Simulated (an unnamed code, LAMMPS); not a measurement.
# A ladder of settings on glassy 57SiO2-36ZnO-7P2O5 (mol %) (128 atoms), part 2 of 3

Aim: see how far forces, energy, pressure and gap of glassy 57SiO2-36ZnO-7P2O5 (mol %) (128 atoms) move when the settings change, and what each change costs. A setting counts as converged where the r.m.s. difference of forces stays under 1 % of the r.m.s. force.

unnamed code; Kohn-Sham DFT, PBE, PAW (set soft_2), plane waves.

The cell: 25 Si, 16 Zn, 6 P and 81 O. The quench rate of 25 K/ps is many orders above laboratory rates. The starting topology of bonds comes from the classical model. Sampling is at Γ alone, for a cell whose shortest periodic width is 12 Å.

So far. Step 5 (Cutoff 200 eV): Forces differ from the reference by 569 meV/Å r.m.s., 43 % of their size, far over a tolerance of 1 %; the energy by +5353 meV/atom, the pressure by +3.5 GPa and the gap by -0.33 eV. The setting is coarser than the default on purpose.

### Step 6. Functional r2SCAN (500 eV)

The meta-GGA r2SCAN uses the kinetic energy density as well as the density and its gradient. Besides, the cutoff goes from 420 to 500 eV.

This step: Kohn-Sham DFT, r2SCAN, PAW (set soft_2), plane waves (unnamed code).

Input file input.yaml:

```yaml
crystal:
  lattice:
    - [12.06968, 0.0, 0.0]
    - [0.0, 12.06968, 0.0]
    - [0.0, 0.0, 12.06968]
  atoms:
    [... the 128 atom lines of step 3 ...]
kpoints:
  mp_grid: { grid: [1, 1, 1] }
hamiltonian:
  xc: r2scan
scf:
  occupations: { method: fixed }
output:
  forces: true
  stress: true
  populations: true
  dos:
    method: { smearing: { sigma: 0.15 } }
    de: 0.1
    projected: { site_lists: { O: [O], P: [P], Si: [Si], Zn: [Zn] } }
  eigenvalues: true
```

Run with:

```sh
$ dft run input.yaml --threads 4 --pin off --max-ram 8192MiB --backend cpu --events-out ev --progress --plain --runs-dir out
```

Numbers of over 12 decimals in the logs are rounded to 6 here.

What it wrote:

```text
[...]
Crystal: 128 atoms, lattice volume = 1758.277 Å³
Basis set: ecut = 500 eV, 44473 PW (Γ), exchange–correlation on 360×360×360 points (64 copies of the dense FFT grid, shifted against one another)
Bands: 532, of which v1, the nominal top of the filled ones, is band 404 counted from 1 (403 counted from 0)
Symmetry: 1 space group operations
[...]
k-points: 1
[...]
SCF iter   1: F=—  HF=-119891.903006 eV  |F-HF|=—  |Δ(HF+E_count)|=         —  Δρ=1.18e-2  dr2=1.70e0  dr2_τ=1.00e1  ethr=1.77e-3  ⟨swp⟩=5.0  Hψ=2073  notcnv=0  defer=124
[...]
SCF iter  10: F=—  HF=-119894.550152 eV  |F-HF|=—  |Δ(HF+E_count)|=   8.92e-7  Δρ=4.03e-6  dr2=2.63e-7  dr2_τ=2.07e-8  ethr=1.95e-10  ⟨swp⟩=3.0  Hψ=818  notcnv=0  defer=125
SCF iter  11: F=-119894.550152 eV  HF=-119894.550152 eV  |F-HF|=1.75e-8  |Δ(HF+E_count)|=   1.37e-7  Δρ=2.01e-6  dr2=5.85e-8  dr2_τ=3.61e-9  ethr=1.24e-11  ⟨swp⟩=20.0  Hψ=4009  notcnv=0
SCF 1 converged in 11 iterations: F = -119894.550152 eV  dr2 = 5.85e-8
[...]
SCF converged after 11 iterations
Free energy (F): -119894.550152 eV
[...]
Internal energy: -119894.550152 eV  (E = F + TS)
E sigma→0 (E₀):  -119894.550152 eV
Fermi energy:    3.360855 eV
[...]
Σ components = -119894.550152   (vs F -119894.550152, Δ=0.00e0)
--- Forces (eV/Å), atoms counted from 1 ---
  atom   1  Si     2.80306753    -0.43572336    -2.01164320
  atom   2  Si    -0.46557597     4.03270708     0.18052997
  atom   3  Si     1.75982190     1.68205883    -0.32773894
  atom   4  Si     1.78166797    -0.16347880    -1.05671867
[...]
atom 128  O     -0.02459515     0.63222518     0.04754266
  max |Σ_I F_I| component: 1.13e-4 eV/Å
--- Stress (GPa, compression-positive) ---
       -1.235285      -0.942494       0.524944
       -0.942494       1.117953       0.894497
        0.524944       0.894495      -2.064329
  P = ⅓ Tr σ = -0.7272 GPa (-7.272 kbar)
--- Band table (eV) ---
[...]
--- Löwdin populations: 128 sites ---
  site symbol       q [e]
     0     Si      2.1219
     1     Si      2.2231
     2     Si      2.1789
[...]
127      O      6.8201
  spilling = 0.012271 (of n_electrons = 808.000000)
```

Elapsed: 2.2 min, on 4 threads of AMD EPYC 7R43, shared host; peak memory 5.2 GiB.

Forces differ from the reference by 143 meV/Å r.m.s., 11 % of their size; the pressure by -5.0 GPa and the gap by +0.52 eV. It took 2.2 min and 11 cycles; the reference's time can't be set against it, since the two runs asked for unlike analyses.

### Step 7. RPW86 exchange with PBE correlation+rVV10

The model changes to rPW86 exchange with PBE correlation+rVV10: the semilocal functional is swapped along with the treatment of dispersion, so the differences belong to both.

This step: Kohn-Sham DFT, rPW86 exchange with PBE correlation+rVV10, PAW (set soft_2), plane waves (unnamed code).

Changes to input.yaml since step 6:

```diff
@@ -10,3 +10,4 @@
 hamiltonian:
-  xc: r2scan
+  xc: { exchange: rpw86, correlation: pbe }
+  dispersion: rvv10
 scf:
@@ -16,3 +17,3 @@
   stress: true
-  populations: true
+  populations: intrinsic
   dos:
```

What it wrote:

```text
[...]
Crystal: 128 atoms, lattice volume = 1758.277 Å³
Basis set: ecut = 420 eV, 34457 PW (Γ), exchange–correlation on 192×192×192 points (8 copies of the dense FFT grid, shifted against one another)
Bands: 532, of which v1, the nominal top of the filled ones, is band 404 counted from 1 (403 counted from 0)
Symmetry: 1 space group operations
[...]
k-points: 1
[...]
rVV10 density: all electrons in the spheres
[...]
SCF iter   1: F=—  HF=-120743.614039 eV  |F-HF|=—  |Δ(HF+E_count)|=         —  Δρ=1.12e-2  dr2=1.22e0  ethr=1.77e-3  ⟨swp⟩=5.0  Hψ=2012  notcnv=0  defer=124
[...]
SCF iter  11: F=—  HF=-120743.151171 eV  |F-HF|=—  |Δ(HF+E_count)|=   9.16e-7  Δρ=3.79e-6  dr2=2.68e-7  ethr=9.17e-11  ⟨swp⟩=2.0  Hψ=810  notcnv=0  defer=126
SCF iter  12: F=-120743.151171 eV  HF=-120743.151171 eV  |F-HF|=3.02e-8  |Δ(HF+E_count)|=   2.36e-7  Δρ=1.17e-6  dr2=3.54e-8  ethr=1.24e-11  ⟨swp⟩=20.0  Hψ=3665  notcnv=0
SCF 1 converged in 12 iterations: F = -120743.151171 eV  dr2 = 3.54e-8
[...]
SCF converged after 12 iterations
Free energy (F): -120743.151171 eV
[...]
Internal energy: -120743.151171 eV  (E = F + TS)
E sigma→0 (E₀):  -120743.151171 eV
Fermi energy:    3.647764 eV
[...]
Σ components = -120743.151171   (vs F -120743.151171, Δ=0.00e0)
--- Forces (eV/Å), atoms counted from 1 ---
  atom   1  Si     2.58508791    -0.47896067    -1.97175578
  atom   2  Si    -0.31317115     3.92319235     0.14110301
  atom   3  Si     1.52863358     1.66667502    -0.28376472
  atom   4  Si     1.75748278    -0.14335847    -0.97371949
[...]
atom 128  O     -0.05977936     1.06091379     0.19037061
  max |Σ_I F_I| component: 1.66e-4 eV/Å
--- Stress (GPa, compression-positive) ---
        3.493858      -0.822508       0.348407
       -0.822482       5.973621       0.897442
        0.348412       0.897432       3.062315
  P = ⅓ Tr σ = 4.1766 GPa (41.766 kbar)
--- Band table (eV) ---
[...]
--- intrinsic populations: 128 sites ---
  site symbol       q [e]
     0     Si      2.2101
     1     Si      2.3061
     2     Si      2.2648
[...]
127      O      6.9084
  spilling = 0.000000 (of n_electrons = 808.000000)
```

Run time: 99 s. Hardware: 4 threads; peak memory 3.3 GiB.

Keys that differ from the reference: hamiltonian.dispersion = "rvv10", hamiltonian.xc removed, hamiltonian.xc.correlation = "pbe" and hamiltonian.xc.exchange = "rpw86".

Forces differ from the reference by 73 meV/Å r.m.s., 5.5 % of their size; the pressure by -0.097 GPa and the gap by -0.21 eV.

### Step 8. Changed: scf.occupations.method = "gaussian" and scf.occupations.width = 0.01

Changed here: scf.occupations.method = "gaussian" and scf.occupations.width = 0.01.

This step: Kohn-Sham DFT, PBE, PAW (set soft_2), plane waves (unnamed code).

input.yaml, the sections that differ from step 7:

```yaml
hamiltonian:
  xc: pbe
scf:
  occupations: { method: gaussian, width: 0.01 }
output:
  forces: true
  stress: true
  populations: true
  dos:
    method: { smearing: { sigma: 0.08 } }
    de: 0.1
    projected: { site_lists: { O: [O], P: [P], Si: [Si], Zn: [Zn] } }
  eigenvalues: true
# crystal, kpoints: as in step 7
```

What it wrote:

```text
[...]
Crystal: 128 atoms, lattice volume = 1758.277 Å³
Basis set: ecut = 420 eV, 34457 PW (Γ), exchange–correlation on 162×162×162 points (8 copies of the dense FFT grid, shifted against one another)
Bands: 532, of which v1, the nominal top of the filled ones, is band 404 counted from 1 (403 counted from 0)
Symmetry: 1 space group operations
[...]
k-points: 1
[...]
SCF iter   1: F=—  HF=-119575.261174 eV  |F-HF|=—  |Δ(HF+E_count)|=         —  Δρ=2.55e-3  dr2=1.60e-1  ethr=1.77e-3  ⟨swp⟩=6.0  Hψ=2448  notcnv=0  defer=106
[...]
SCF iter   9: F=—  HF=-119575.243325 eV  |F-HF|=—  |Δ(HF+E_count)|=   8.78e-7  Δρ=5.43e-6  dr2=4.73e-7  ethr=2.91e-10  ⟨swp⟩=3.0  Hψ=744  notcnv=0  defer=119
SCF iter  10: F=-119575.243325 eV  HF=-119575.243325 eV  |F-HF|=1.42e-8  |Δ(HF+E_count)|=   1.63e-9  Δρ=1.88e-6  dr2=6.59e-8  ethr=1.24e-11  ⟨swp⟩=17.0  Hψ=3459  notcnv=0
SCF 1 converged in 10 iterations: F = -119575.243325 eV  dr2 = 6.59e-8
[...]
SCF converged after 10 iterations
Free energy (F): -119575.243325 eV
[...]
Internal energy: -119575.243325 eV  (E = F + TS)
E sigma→0 (E₀):  -119575.243325 eV
Fermi energy:    4.980476 eV
[...]
Σ components = -119575.243325   (vs F -119575.243325, Δ=0.00e0)
--- Forces (eV/Å), atoms counted from 1 ---
  atom   1  Si     2.70261876    -0.47169002    -2.03381361
  atom   2  Si    -0.32801109     3.99358718     0.16598816
  atom   3  Si     1.52642109     1.66687329    -0.27890016
  atom   4  Si     1.80700135    -0.15637796    -0.99525553
[...]
atom 128  O     -0.03530323     0.91839160     0.07948896
  max |Σ_I F_I| component: 4.55e-5 eV/Å
--- Stress (GPa, compression-positive) ---
        3.658885      -0.862035       0.404595
       -0.862031       6.083521       0.918898
        0.404596       0.918896       3.077998
  P = ⅓ Tr σ = 4.2735 GPa (42.735 kbar)
--- Band table (eV) ---
[...]
--- Löwdin populations: 128 sites ---
  site symbol       q [e]
     0     Si      2.1893
     1     Si      2.2894
     2     Si      2.2491
[...]
127      O      6.7886
  spilling = 0.012396 (of n_electrons = 808.000000)
```

The job ended after 63 s (4 threads; peak memory 2.7 GiB; 3.8 min of CPU time).

Forces differ from the reference by 0.002 meV/Å r.m.s., 1.0e-4 % of their size.

### Step 9. All settings compared

Each row is set against the plane-wave reference (Kohn-Sham DFT, PBE, PAW (set soft_2), plane waves; r.m.s. force component 1.33 eV/Å). Energies are set beside the reference only for runs with its functional, potentials and electron count. The program adds a Pulay correction for the finite basis to its stress, so pressure follows the cutoff otherwise than in a code without one. Times are for 4 threads of AMD EPYC 7R43, shared host. The reference's time includes grids, which some other runs skip.

```tsv
run	Δ force, r.m.s. (meV/Å)	share of r.m.s. force (%)	Δ energy (meV/atom)	Δ pressure (GPa)	Δ gap (eV)	cycles	time	host memory (GiB)
reference	-	-	-	-	-	10	76 s	2.7
cutoff 350 eV	10.3	0.775	59.5	-0.111	-0.0084	10	50 s	2.1
cutoff 200 eV	569	42.7	5353	3.47	-0.326	12	32 s	1.2
functional r2SCAN (500 eV)	143	10.8	-	-5.00	0.516	11	2.2 min	5.2
rPW86 exchange with PBE correlation+rVV10	72.8	5.47	-	-0.0969	-0.213	12	99 s	3.3
scf.occupations.method = "gaussian" and scf.occupations.width = 0.01	0.002	1.0e-4	0	0	0	10	63 s	2.7
```

### Step 10. The reference in detail

With the settings judged, the reference run is read for its physics.

Neighbours are counted within 2.12 Å (O-Si), 2.50 Å (O-Zn), 1.98 Å (O-P).

Length of the force by element and coordination:

```tsv
element	coordination	atoms	mean length of the force (eV/Å)	spread	least	most
O	all	81	1.84	1.03	0.415	4.47
O	2	57	1.71	0.935	0.415	4.36
O	3	23	2.21	1.16	0.468	4.47
O	4	1	0.915	0	0.915	0.915
P	all	6	2.06	0.781	1.26	3.71
Si	all	25	3.15	1.04	1.01	5.22
Zn	all	16	0.871	0.437	0.344	2.03
Zn	3	3	0.958	0.368	0.477	1.37
Zn	4	11	0.856	0.470	0.344	2.03
Zn	5	2	0.826	0.305	0.521	1.13
```

Löwdin charges by element and coordination (they lack the spilled electrons, 0.078 e an atom on average):

```tsv
element	coordination	atoms	mean charge (e)	spread	least	most
O	all	81	-0.881	0.0969	-1.23	-0.753
O	2	57	-0.846	0.0773	-1.01	-0.753
O	3	23	-0.961	0.0909	-1.23	-0.807
O	4	1	-0.995	0	-0.995	-0.995
P	all	6	2.24	0.0166	2.22	2.26
Si	all	25	1.75	0.0379	1.67	1.82
Zn	all	16	1.50	0.0157	1.48	1.52
Zn	3	3	1.50	0.0129	1.48	1.51
Zn	4	11	1.50	0.0159	1.48	1.52
Zn	5	2	1.52	0.0033	1.52	1.52
```

States in the cell by windows of 1 eV, zero at the Fermi level; the larger projections on atomic orbitals stand beside the total:

```tsv
from (eV)	to (eV)	total	O p	Zn d
-14	-12	0.0	0.0	0.0
-12	-11	6.0	3.7	0.0
-11	-10	9.5	6.2	0.1
-10	-9	15.6	10.5	0.2
-9	-8	23.0	15.8	0.9
-8	-7	36.6	24.3	4.3
-7	-6	70.8	36.5	25.0
-6	-5	101.6	30.7	65.0
-5	-4	98.1	51.4	38.0
-4	-3	86.5	65.7	12.9
-3	-2	89.5	76.9	6.9
-2	-1	76.7	69.2	4.1
-1	0	31.6	28.9	1.6
0	1	0.6	0.5	0.0
1	2	0.0	0.0	0.0
2	3	2.0	0.1	0.0
3	4	10.4	1.5	0.1
4	5	10.6	1.5	0.0
```

The curve was stored every 0.100 eV, coarse against its broadening of 0.08 eV, so these counts are rough.

With fixed occupations the program's Fermi level is the highest filled level; weight inside the gap is the broadening of levels at its edges.

Between -23 and -14 eV lie 162 more states.

The levels nearest the highest filled one (over half full), pooled over k-points and spins:

```tsv
level less the highest filled one (eV)	occupation
-0.455	2
-0.324	2
-0.303	2
-0.210	2
-0.114	2
0	2
2.46	0
3.20	0
3.42	0
3.53	0
3.67	0
3.83	0
```

Electrostatic potential energy in the ab plane at fractional z = 0.469, with atoms of Si and Zn and P and O within 0.2 Å of it. With pseudopotentials it is smooth inside the atoms' cores, unlike the true potential.

Values in eV, 13 rows by 16 columns, each cell a mean:
```
 10   9   9   9   7   0 -19  -6   8   9   8   8   9   7  10  10
 -5  -7   0  -5 -24  -2 -12  -4   2   9   8   7   0 -28  -8  -1
-11 -16 -34 -35  -5   8   7   5   2   9   9   9   9  -4 -37 -30
  7   5 -13 -14   5   9  -2  -4   6   9  10  10  10   6 -13  -9
  8   9   5   4   8   7 -22 -20   8   9  10  10  10   9  -3  -3
 -1   5   5   6   5  -3   1   7   9  10  10   9   9   6  -7 -15
 -6   4   5   6   6   1   3   7   9  10   7  -4  -4  -2  -1  -5
 10   9   7   0   1   6   8   9   9   9  -2 -40 -34   2   8   8
 10  10   2 -26 -21   5   9   9   9   9   5 -13 -31  -3  10  10
 10 -17 -22  -4  -2   6  -1 -12   1   8   9   6 -21  -5   9  10
  1 -19  -8   9   9   7 -19 -41 -12   7   9   7 -10 -24  -3   7
-15 -41 -13   7  10   9 -19 -19   5   9   9   6 -14 -29  -6   5
  4  -4   4   9   9   8  -9  -4   9   9   9   8   6   5   8   9
```
Columns run along a (12.1 Å; values clipped at the 3rd and 97th percentile), rows up along b (12.1 Å). Atoms in or near the plane, at fractional coordinates: Si at (0.45, 0.19), Si at (0.18, 0.79), Zn at (0.83, 0.14), P at (0.74, 0.41), O at (0.43, 0.66), O at (0.79, 0.30), O at (0.12, 0.24).

Valence density in the ab plane at fractional z = 0.469, with atoms of Si and Zn and P and O within 0.2 Å of it. It is the smooth field of the valence electrons, not physical close to the nuclei.

Values in units of 1e0 e/Å³, 13 rows by 16 columns, each cell a mean:
```
0.1 0.1 0.0 0.1 0.3 0.3 1.7 0.6 0.1 0.0 0.0 0.0 0.2 0.5 0.1 0.0
1.4 1.6 0.3 0.9 2.8 0.8 1.0 0.7 0.7 0.1 0.0 0.1 1.0 3.5 0.9 0.2
1.8 2.1 0.4 0.4 0.8 0.2 0.1 0.4 0.8 0.2 0.0 0.0 0.2 0.8 0.4 0.4
0.2 0.2 0.5 0.5 0.1 0.1 1.1 1.1 0.2 0.0 0.0 0.0 0.0 0.1 0.9 0.9
0.1 0.1 0.6 0.6 0.1 0.2 3.1 3.0 0.2 0.0 0.0 0.0 0.0 0.1 1.0 1.0
0.8 0.4 0.2 0.1 0.1 0.3 0.4 0.2 0.0 0.0 0.0 0.0 0.1 0.2 0.3 0.4
1.3 0.6 0.1 0.2 0.3 0.2 0.1 0.0 0.0 0.0 0.1 0.3 0.6 0.9 0.3 0.4
0.1 0.1 0.1 0.4 0.4 0.1 0.0 0.0 0.0 0.1 0.3 0.4 0.6 0.4 0.1 0.0
0.0 0.2 0.4 4.1 2.6 0.2 0.1 0.1 0.0 0.0 0.1 0.7 3.1 1.2 0.1 0.0
0.2 2.9 3.1 0.7 0.4 0.3 0.3 0.3 0.2 0.1 0.0 0.4 3.2 1.4 0.1 0.0
0.2 1.4 1.3 0.2 0.0 0.1 0.3 0.3 0.3 0.2 0.1 0.1 1.3 6.4 0.5 0.1
0.4 0.2 0.2 0.1 0.0 0.2 2.6 2.1 0.2 0.0 0.0 0.1 1.7 9.9 0.7 0.5
0.1 0.2 0.1 0.0 0.0 0.2 1.7 1.3 0.1 0.0 0.0 0.0 0.1 0.1 0.1 0.1
```
Columns run along a (12.1 Å), rows up along b (12.1 Å). Atoms in or near the plane, at fractional coordinates: Si at (0.45, 0.19), Si at (0.18, 0.79), Zn at (0.83, 0.14), P at (0.74, 0.41), O at (0.43, 0.66), O at (0.79, 0.30), O at (0.12, 0.24).

Mean Löwdin charges: O -0.88, P +2.24, Si +1.75, Zn +1.50 e (they miss 1.2 % of the electrons, so they add up to more than the cell's charge).

(Continued in part 3 of 3.)

[Logs are printed without paths, hosts, clocks, repeated set-up lines and the standing remarks that a program may print on its own settings, such as how far it seeks lower states.]

[Hosts, paths, dates, database ids (printed as entryN), source tags and the programs' standing remarks are cut or masked in the printed files.]
